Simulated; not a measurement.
# 3-layer honeycomb GeSe (AB) in a perpendicular field, part 2 of 2

What dipole does a perpendicular field induce in the 3-layer honeycomb GeSe (AB), and does the gap follow? A positive field points along +c.

Plane-wave DFT, PBE-D3(BJ), built-in PAW.

So far, gap along the path (eV): step 3 (single point, field 0) 0.414; step 5 (field -0.1 V/Å) 0.327; step 6 (field 0.2 V/Å) 0.565; step 7 (field -0.2 V/Å) 0.242; step 8 (field 0.35 V/Å) 0.645.

## 9. Response, atoms held

This step: plane-wave DFT, PBE-D3(BJ), built-in PAW; response to a field along the normal, atoms held.

The dipoles give the slope, and the difference of two potentials shows where the field is screened.

Numbers from this step:

```yaml
equivalent_conductor_thickness_p_eps_0ae: 12.28 Å
distance_between_the_outer_atoms: 10.85 Å
```

Table of dipole of the cell by applied field:

```
applied field (V/Å)  dipole of the cell (e·Å)
             -0.200                   -0.0661
             -0.100                    0.0138
              0.000                    0.0929
              0.100                     0.171
              0.200                     0.250
              0.350                     0.367
```

Local field over the applied field, running mean. From the potentials at -0.1 and 0.1 V/Å; running mean over 2.5 Å. Local field over applied field against z:

```
z (Å)  local field over applied field
  4.5                           0.998
  5.0                           0.994
  5.5                           0.984
  6.0                           0.958
  6.5                           0.900
  7.0                           0.787
  7.5                           0.628
  8.0                           0.449
  8.5                           0.272
  9.0                           0.129
  9.5                          0.0510
 10.0                          0.0320
 10.5                          0.0521
 11.0                          0.0922
 11.5                           0.121
 12.0                           0.123
 12.5                           0.105
 13.0                          0.0704
 13.5                          0.0338
 14.0                          0.0167
 14.5                          0.0356
 15.0                           0.100
 15.5                           0.190
 16.0                           0.271
 16.5                           0.312
 17.0                           0.301
 17.5                           0.238
 18.0                           0.147
 18.5                          0.0645
 19.0                          0.0256
 19.5                          0.0391
 20.0                           0.117
 20.5                           0.253
 21.0                           0.422
 21.5                           0.597
 22.0                           0.759
 22.5                           0.879
 23.0                           0.945
 23.5                           0.977
 24.0                           0.991
 24.5                           0.996
```

Electrons, planar mean, per unit field. Induced electron density against z:

```
z (Å)  induced electron density (e/Å³ per V/Å)
  4.5                                   9.8e-6
  5.0                                   2.8e-5
  5.5                                   7.7e-5
  6.0                                   2.0e-4
  6.5                                   5.1e-4
  7.0                                  0.00123
  7.5                                  0.00252
  8.0                                  0.00341
  8.5                                  0.00191
  9.0                                   9.9e-4
  9.5                                   4.9e-4
 10.0                                  -4.2e-4
 10.5                                  -7.0e-4
 11.0                                  -5.2e-4
 11.5                                  -8.6e-4
 12.0                                   1.8e-4
 12.5                                   9.9e-4
 13.0                                   8.2e-4
 13.5                                   3.7e-4
 14.0                                  -1.6e-4
 14.5                                  -3.4e-4
 15.0                                  -4.5e-4
 15.5                                 -0.00176
 16.0                                 -0.00196
 16.5                                  -5.9e-4
 17.0                                  0.00116
 17.5                                  0.00227
 18.0                                  0.00127
 18.5                                   5.3e-4
 19.0                                   4.3e-5
 19.5                                  -4.1e-4
 20.0                                  -7.4e-4
 20.5                                 -0.00177
 21.0                                 -0.00329
 21.5                                 -0.00256
 22.0                                 -0.00138
 22.5                                  -6.4e-4
 23.0                                  -2.8e-4
 23.5                                  -1.1e-4
 24.0                                  -4.5e-5
 24.5                                  -1.7e-5
```

The smaller of the gaps on the path and on the k-mesh, counted as 0 under 0.03 eV. Gap against applied field:

```
applied field (V/Å)  gap (eV)
             -0.200     0.242
             -0.100     0.327
              0.000     0.414
              0.100     0.496
              0.200     0.565
              0.350     0.645
```

By hand: between -0.1 and 0.1 V/Å the dipole changes by 0.1577 e·Å, a slope of 0.7883 e·Å²/V. A perfect conductor of thickness t has p = ε₀AEt, so t = 180.95 × 0.7883 / 11.620 = 12.28 Å (e/ε₀ = 180.95 V·Å, A in Å²).

The induced dipole is that of a conductor 12.28 Å thick.

## 10. The same run with other settings

This step: plane-wave DFT, PBE-D3(BJ), built-in PAW.

A run with a changed input: it repeats the earlier run at 0.1 V/Å with scf.convergence.dr2_threshold from 1e-10 to 1e-05 and scf.eigensolver.kind to davidson.

Input file input.yaml:

```yaml
crystal:
  lattice:
    - [3.6630042727, 0.0, 0.0]
    - [-1.8315021363, 3.1722547543, 0.0]
    - [0.0, 0.0, 28.8543564542]
  atoms:
    - { symbol: Se, position: [0.6666666667, 0.3333333333, 0.3119113058] }
    - { symbol: Ge, position: [0.3333333333, 0.6666666667, 0.3615657953] }
    - { symbol: Se, position: [0.0, 0.0, 0.459830346] }
    - { symbol: Ge, position: [0.6666666667, 0.3333333333, 0.5097981178] }
    - { symbol: Se, position: [0.6666666667, 0.3333333333, 0.6379515042] }
    - { symbol: Ge, position: [0.3333333333, 0.6666666667, 0.6880886942] }
kpoints:
  mp_grid: { grid: [18, 18, 1] }
  band_path:
    path: [[0, 0, 0], [0.5, 0, 0], [0.33333333, 0.33333333, 0], [0, 0, 0]]
    npoints: 16
hamiltonian:
  xc: pbe
  dispersion: d3bj
scf:
  occupations: { method: fermi_dirac, width: 0.02585 }
  convergence: { dr2_threshold: 1.0e-05 }
  eigensolver: { kind: davidson }
efield:
  axis: 3
  dipole_correction: true
  ramp_position: 0.97
  ramp_width: 0.06
  amplitude: 0.1
output:
  write_potential: true
  write_density: true
  volumetric_format: npy
```

Started as:

```
$ dft run input.yaml --threads 4 --pin off --max-ram 6144MiB --backend cpu --events-out ev --progress --plain --runs-dir out
```

It took 49 s on 4 threads of Arm Neoverse V1, shared host; peak memory 1 GiB.

```
                               quantity  this run  earlier run  difference
          dipole along the normal (e·Å)    0.1721       0.1715      5.9e-4
                gap along the path (eV)    0.4960       0.4957      2.2e-4
smallest direct gap along the path (eV)    0.9872       0.9871      1.3e-4
```

Nothing in the table moves by 0.01 in its unit (for the dipole 0.5 % and 5e-5 e·Å). The run took 12 SCF cycles against 16.

The change did no harm here.

## 11. A changed input

Another changed input: it repeats the earlier run at 0.1 V/Å with efield.dipole_correction from true to false.

Changes to input.yaml since step 10:

```diff
@@ -22,7 +22,6 @@
   occupations: { method: fermi_dirac, width: 0.02585 }
-  convergence: { dr2_threshold: 1.0e-05 }
-  eigensolver: { kind: davidson }
+  convergence: { dr2_threshold: 1.0e-10 }
 efield:
   axis: 3
-  dipole_correction: true
+  dipole_correction: false
   ramp_position: 0.97
```

Run time: 38 s. Hardware: 4 threads; peak memory 1.1 GiB; 2.5 min of CPU time.

```
                               quantity  this run  earlier run  difference
          dipole along the normal (e·Å)    0.2966       0.1715        0.13
                gap along the path (eV)    0.6005       0.4957        0.10
smallest direct gap along the path (eV)     1.142       0.9871        0.16
```

With the dipole correction off, the periodic images add a field of their own to the typed one.

What moves beyond 0.01 in its unit (for the dipole 0.5 % and 5e-5 e·Å): dipole along the normal (+0.125 e·Å), smallest direct gap along the path (+0.155 eV) and gap along the path (+0.105 eV).

These numbers are not those of the isolated slab.

## 12. What came out

* gap without field: 0.414 eV
* ionisation energy, upper face: 3.82 eV
* electron affinity, upper face: 3.41 eV
* step between the vacuum levels: -1.45 eV
* equivalent conductor thickness, atoms held: 12.3 Å

**Reading.** The induced dipole equals that of a perfect conductor 12.28 Å thick, while the outer atoms lie 10.85 Å apart; an out-of-plane ε follows only once a thickness t is chosen, by 1 − 1/ε = 12.28 Å / t. The two faces differ: the vacuum level above lies 1.45 eV lower than the one below. The gap goes from 0.41 eV to 0.65 eV at 0.35 V/Å. With the field reversed the gap is 0.24 eV at -0.2 V/Å. Semilocal functionals give gaps that are too small, and excitons are not included. Spin-orbit coupling is left out.

[Logs are printed without paths, hosts, clocks, repeated set-up lines and the standing remarks that a program may print on its own settings, such as how far it seeks lower states.]

[Hosts, paths, dates, database ids (printed as entryN), source tags and the programs' standing remarks are cut or masked in the printed files.]

[Maps of the electrostatic potential energy from the program leave out the sawtooth potential of an applied field or a dipole correction, so their vacuum need not be flat; planar profiles and work functions include it.]
